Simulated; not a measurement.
## Au(111) / 5.0 Å vacuum / Au(111): how fine must the k-mesh be?

Aim: the cost and the error of coarse meshes across the current in Au(111) / 5.0 Å vacuum / Au(111).

Main program and level: unnamed code; plane-wave DFT, PBE, PAW files; density and current solved under bias between two reservoirs (Landauer), atoms on ideal sites.

This is a report of a sequence of runs, with most program output left out.

**1. The structure**

The cell holds 22 atoms: 22 Au. Cell: a = 2.884 Å, b = 2.884 Å, c = 66.092 Å, α = 90.0°, β = 90.0°, γ = 120.0°. It derives from Au. Regions: left lead, 11 atoms (11 Au); right lead, 11 atoms (11 Au). Vacuum lies along c.

**2. Transmission mesh of span 12 Å**

This rung takes 5×5 points for the density and 6×6 for the transmission; the ladder names a rung by the width, 12 Å, that the transmission's count times the spacing of lattice rows has to reach. The coarsest rung comes first, to see how wrong a quick look can be.

input.yaml

```yaml
crystal:
  lattice:
    - [2.8837582304, 0.0, 0.0]
    - [-1.4418791152, 2.4974078859, 0.0]
    - [0.0, 0.0, 66.0915747065]
  atoms:
    - { symbol: Au, position: [0.0, 0.0, 0.1059136513] }
    - { symbol: Au, position: [0.3333333333, 0.6666666667, 0.1415396558] }
    - { symbol: Au, position: [0.6666666667, 0.3333333333, 0.1771656603] }
    - { symbol: Au, position: [0.0, 0.0, 0.2127916647] }
    - { symbol: Au, position: [0.3333333333, 0.6666666667, 0.2484176692] }
    - { symbol: Au, position: [0.6666666667, 0.3333333333, 0.2840436736] }
    - { symbol: Au, position: [0.0, 0.0, 0.3196696781] }
    - { symbol: Au, position: [0.3333333333, 0.6666666667, 0.3552956826] }
    - { symbol: Au, position: [0.6666666667, 0.3333333333, 0.390921687] }
    - { symbol: Au, position: [0.0, 0.0, 0.4265476915] }
    - { symbol: Au, position: [0.3333333333, 0.6666666667, 0.4621736959] }
    - { symbol: Au, position: [0.0, 0.0, 0.5378263041] }
    - { symbol: Au, position: [0.3333333333, 0.6666666667, 0.5734523085] }
    - { symbol: Au, position: [0.6666666667, 0.3333333333, 0.609078313] }
    - { symbol: Au, position: [0.0, 0.0, 0.6447043174] }
    - { symbol: Au, position: [0.3333333333, 0.6666666667, 0.6803303219] }
    - { symbol: Au, position: [0.6666666667, 0.3333333333, 0.7159563264] }
    - { symbol: Au, position: [0.0, 0.0, 0.7515823308] }
    - { symbol: Au, position: [0.3333333333, 0.6666666667, 0.7872083353] }
    - { symbol: Au, position: [0.6666666667, 0.3333333333, 0.8228343397] }
    - { symbol: Au, position: [0.0, 0.0, 0.8584603442] }
    - { symbol: Au, position: [0.3333333333, 0.6666666667, 0.8940863487] }
kpoints:
  mp_grid: { grid: [5, 5, 1] }
hamiltonian:
  xc: pbe
scf:
  occupations: { method: fermi_dirac, width: 0.1 }
  max_iter: 80
output:
  current_voltage:
    leads: [[4, 5], [15, 16]]
    bias: [0.5]
    kmesh: [6, 6]
    de: 0.036
    electrode_ends: [10, 11]
  write_potential: true
  write_density: true
  volumetric_format: npy
```

Run with:

```
$ dft run input.yaml --threads 4 --pin off --max-ram 15360MiB --backend cpu --events-out ev --progress --plain --runs-dir out
```

Wall time 79 s (4 threads of AMD EPYC 7R13 (Zen 3), shared host); peak memory 3.2 GiB.

The run finished; it serves as a test, and its numbers are not taken as the result.

**3. Transmission mesh of span 25 Å**

This rung takes 8×8 points for the density and 12×12 for the transmission; the ladder names a rung by the width, 25 Å, that the transmission's count times the spacing of lattice rows has to reach.

Edit input.yaml of step 2 so:

```diff
@@ -29,3 +29,3 @@
 kpoints:
-  mp_grid: { grid: [5, 5, 1] }
+  mp_grid: { grid: [8, 8, 1] }
 hamiltonian:
@@ -39,3 +39,3 @@
     bias: [0.5]
-    kmesh: [6, 6]
+    kmesh: [12, 12]
     de: 0.036
```

It took 2.2 min on 4 threads; peak memory 3.6 GiB.

The run finished; it serves as a test, and its numbers are not taken as the result.

**4. Transmission mesh of span 50 Å**

This rung takes 8×8 points for the density and 22×22 for the transmission; the ladder names a rung by the width, 50 Å, that the transmission's count times the spacing of lattice rows has to reach.

Edit input.yaml of step 3 so:

```diff
@@ -39,3 +39,3 @@
     bias: [0.5]
-    kmesh: [12, 12]
+    kmesh: [22, 22]
     de: 0.036
```

Wall time 2.7 min (4 threads); peak memory 3.6 GiB; 10 min of CPU time.

Numbers from this step:

```yaml
free_energy: -289283.2645 eV
energy_at_zero_smearing: -289283.1217 eV
fermi_energy: 15.16 eV
conductance_at_0_v: 3.29e13 S/m²
conductance_at_0_v_per_cell: 0.03061 G₀
current_at_0p5_v: 1.09e-6 A
voltage_drop_at_0p5_v: 0.4873 V
cell_area: 7.202 Å²
i_v_at_the_lowest_positive_bias_per_cell: 0.02825 G₀
```

Cell area 7.202 Å². The current through one cell, I by bias:

| bias (V) | current through one cell, I (μA) |
| --- | --- |
| 0.000 | 0 |
| 0.500 | 1.09 |

Curves for up to five of the biases; the window between the two Fermi levels is ±V/2. The transmission per spin, zone mean by energy, zero at the mean Fermi level; read off at these points:

```csv
energy (eV),0 V,0.5 V
-0.540,-,0.0235
-0.504,-,0.0239
-0.468,-,0.0244
-0.432,-,0.0249
-0.396,-,0.0254
-0.360,-,0.0258
-0.324,-,0.0261
-0.288,0.0278,0.0261
-0.252,0.0284,0.0257
-0.216,0.0290,0.0262
-0.180,0.0295,0.0267
-0.144,0.0300,0.0272
-0.108,0.0304,0.0275
-0.072,0.0305,0.0273
-0.036,0.0300,0.0267
0.000,0.0304,0.0273
0.036,0.0311,0.0279
0.072,0.0317,0.0285
0.108,0.0321,0.0292
0.144,0.0322,0.0299
0.180,0.0311,0.0306
0.216,0.0316,0.0314
0.252,0.0324,0.0322
0.288,0.0333,0.0330
0.324,-,0.0338
0.360,-,0.0346
0.396,-,0.0353
0.432,-,0.0357
0.468,-,0.0345
0.504,-,0.0310
0.540,-,0.0318
```

Open channels of the leads at 0 V, zone mean against energy, zero at the Fermi level:

| energy (eV) | channels left | channels right |
| --- | --- | --- |
| -0.288 | 0.775 | 0.775 |
| -0.252 | 0.800 | 0.800 |
| -0.216 | 0.800 | 0.800 |
| -0.180 | 0.800 | 0.800 |
| -0.144 | 0.800 | 0.800 |
| -0.108 | 0.800 | 0.800 |
| -0.072 | 0.800 | 0.800 |
| -0.036 | 0.800 | 0.800 |
| 0.000 | 0.800 | 0.800 |
| 0.036 | 0.800 | 0.800 |
| 0.072 | 0.800 | 0.800 |
| 0.108 | 0.800 | 0.800 |
| 0.144 | 0.800 | 0.800 |
| 0.180 | 0.800 | 0.800 |
| 0.216 | 0.787 | 0.787 |
| 0.252 | 0.787 | 0.787 |
| 0.288 | 0.787 | 0.787 |

Hartree potential energy less that at 0 V, planar mean, 0.5 V against z:

| z (Å) | Hartree potential energy less that at 0 V, planar mean, 0.5 V (eV) |
| --- | --- |
| 0.0 | -0.00555 |
| 2.5 | 0.108 |
| 5.0 | 0.218 |
| 7.5 | 0.246 |
| 10.0 | 0.248 |
| 12.5 | 0.247 |
| 15.0 | 0.245 |
| 17.5 | 0.243 |
| 20.0 | 0.242 |
| 22.5 | 0.243 |
| 25.0 | 0.244 |
| 27.5 | 0.246 |
| 30.0 | 0.239 |
| 32.5 | 0.115 |
| 35.0 | -0.231 |
| 37.5 | -0.245 |
| 40.0 | -0.245 |
| 42.5 | -0.245 |
| 45.0 | -0.246 |
| 47.5 | -0.246 |
| 50.0 | -0.247 |
| 52.5 | -0.249 |
| 55.0 | -0.249 |
| 57.5 | -0.248 |
| 60.0 | -0.247 |
| 62.5 | -0.167 |
| 65.0 | -0.0550 |

The biased cycles converged, and the potential of a lead differs from one period to the next by at most 48 meV, within some hundredths of an eV as wanted.

**5. Transmission mesh of span 90 Å**

This rung takes 12×12 points for the density and 38×38 for the transmission; the ladder names a rung by the width, 90 Å, that the transmission's count times the spacing of lattice rows has to reach.

Edit input.yaml of step 4 so:

```diff
@@ -29,3 +29,3 @@
 kpoints:
-  mp_grid: { grid: [8, 8, 1] }
+  mp_grid: { grid: [12, 12, 1] }
 hamiltonian:
@@ -39,3 +39,3 @@
     bias: [0.5]
-    kmesh: [22, 22]
+    kmesh: [38, 38]
     de: 0.036
```

It took 6 min on 4 threads; peak memory 4.4 GiB.

Numbers from this step:

```
free energy                               : -289283.4910 eV
energy at zero smearing                   : -289283.3540 eV
Fermi energy                              : 15.17 eV
conductance at 0 V                        : 3.14e13 S/m²
conductance at 0 V per cell               : 0.02921 G₀
current at 0.5 V                          : 1.05e-6 A
voltage drop at 0.5 V                     : 0.4819 V
I/V at the lowest positive bias, per cell : 0.02722 G₀
```

Cell area 7.202 Å². Current through one cell, I against bias:

| bias (V) | current through one cell, I (μA) |
| --- | --- |
| 0.000 | 0 |
| 0.500 | 1.05 |

Curves for up to five of the biases; the window between the two Fermi levels is ±V/2. Table of transmission per spin, zone mean by energy, zero at the mean Fermi level; read off at these points:

```csv
energy (eV),0 V,0.5 V
-0.540,-,0.0224
-0.504,-,0.0228
-0.432,-,0.0229
-0.396,-,0.0233
-0.324,-,0.0241
-0.288,0.0261,0.0244
-0.216,0.0265,0.0252
-0.180,0.0268,0.0257
-0.144,0.0273,0.0262
-0.072,0.0282,0.0268
-0.036,0.0285,0.0269
0.000,0.0292,0.0267
0.036,0.0298,0.0270
0.072,0.0304,0.0276
0.144,0.0313,0.0287
0.180,0.0313,0.0291
0.216,0.0315,0.0293
0.288,0.0322,0.0305
0.324,-,0.0310
0.396,-,0.0308
0.432,-,0.0314
0.504,-,0.0312
0.540,-,0.0319
```

The open channels of the leads at 0 V, zone mean by energy, zero at the Fermi level:

| energy (eV) | channels left | channels right |
| --- | --- | --- |
| -0.288 | 0.779 | 0.779 |
| -0.252 | 0.787 | 0.787 |
| -0.216 | 0.787 | 0.787 |
| -0.180 | 0.779 | 0.779 |
| -0.144 | 0.779 | 0.779 |
| -0.108 | 0.779 | 0.779 |
| -0.072 | 0.779 | 0.779 |
| -0.036 | 0.783 | 0.783 |
| 0.000 | 0.783 | 0.783 |
| 0.036 | 0.783 | 0.783 |
| 0.072 | 0.792 | 0.792 |
| 0.108 | 0.812 | 0.812 |
| 0.144 | 0.829 | 0.829 |
| 0.180 | 0.825 | 0.825 |
| 0.216 | 0.829 | 0.829 |
| 0.252 | 0.821 | 0.821 |
| 0.288 | 0.821 | 0.821 |

Hartree potential energy less that at 0 V, planar mean, 0.5 V against z:

```csv
z (Å),"Hartree potential energy less that at 0 V, planar mean, 0.5 V (eV)"
0,-0.0068
2,0.0863
4,0.179
6,0.248
8,0.249
10,0.250
12,0.250
14,0.249
16,0.247
18,0.245
20,0.242
22,0.241
24,0.241
26,0.243
28,0.243
30,0.230
32,0.171
34,-0.143
36,-0.224
38,-0.241
40,-0.241
42,-0.238
44,-0.238
46,-0.240
48,-0.244
50,-0.247
52,-0.250
54,-0.250
56,-0.250
58,-0.250
60,-0.251
62,-0.195
64,-0.104
```

The conductance at 0 V is 3.1e13 S/m², 4.6 % under the 3.3e13 S/m² of the last finished run.

**6. The ladder**

This step: plane-wave DFT, PBE, PAW files; density and current solved under bias between two reservoirs (Landauer), atoms on ideal sites; current against the mesh across the current.

Current at 0.5 V against span of the transmission's mesh:

| span of the transmission's mesh (Å) | current at 0.5 V (μA) |
| --- | --- |
| 12.0 | 0.819 |
| 25.0 | 0.992 |
| 50.0 | 1.09 |
| 90.0 | 1.05 |

Conductance at 0 V against span of the transmission's mesh:

```csv
span of the transmission's mesh (Å),conductance at 0 V (S/m²)
12.0,2.3e13
25.0,3.3e13
50.0,3.3e13
90.0,3.1e13
```

**7. Summary of results**

```json
{"current at 0.5 V, least span asked of the mesh across the current 50 Å": "1.094 µA", "current at 0.5 V, least span asked of the mesh across the current 90 Å": "1.055 µA"}
```

What this shows: Over the ladder the current at 0.5 V spans 34 %. Against the dearest finished run (6 min), the cheapest (79 s) is 22 % off in the current and the next-dearest (2.7 min) 3.8 %. The dearest run is a reference, not a converged limit. Both meshes change along the ladder, but the two middle rungs share the density's mesh: between them the current moves by 10 %, the effect of the transmission's mesh alone. On every other k-point the current of the dearest run differs by up to 0.54 % (at 0.5 V), a sign, though no proof, that the mesh serves. The drop across the junction at 0.5 V runs from 0.477 to 0.487 V, and the leads' misfit from 48 to 117 meV. Spin-orbit coupling is left out, which matters for Au.

[Logs are printed without paths, hosts, clocks, repeated set-up lines and the standing remarks that a program may print on its own settings, such as how far it seeks lower states.]

[Hosts, paths, dates, database ids (printed as entryN), source tags and the programs' standing remarks are cut or masked in the printed files.]
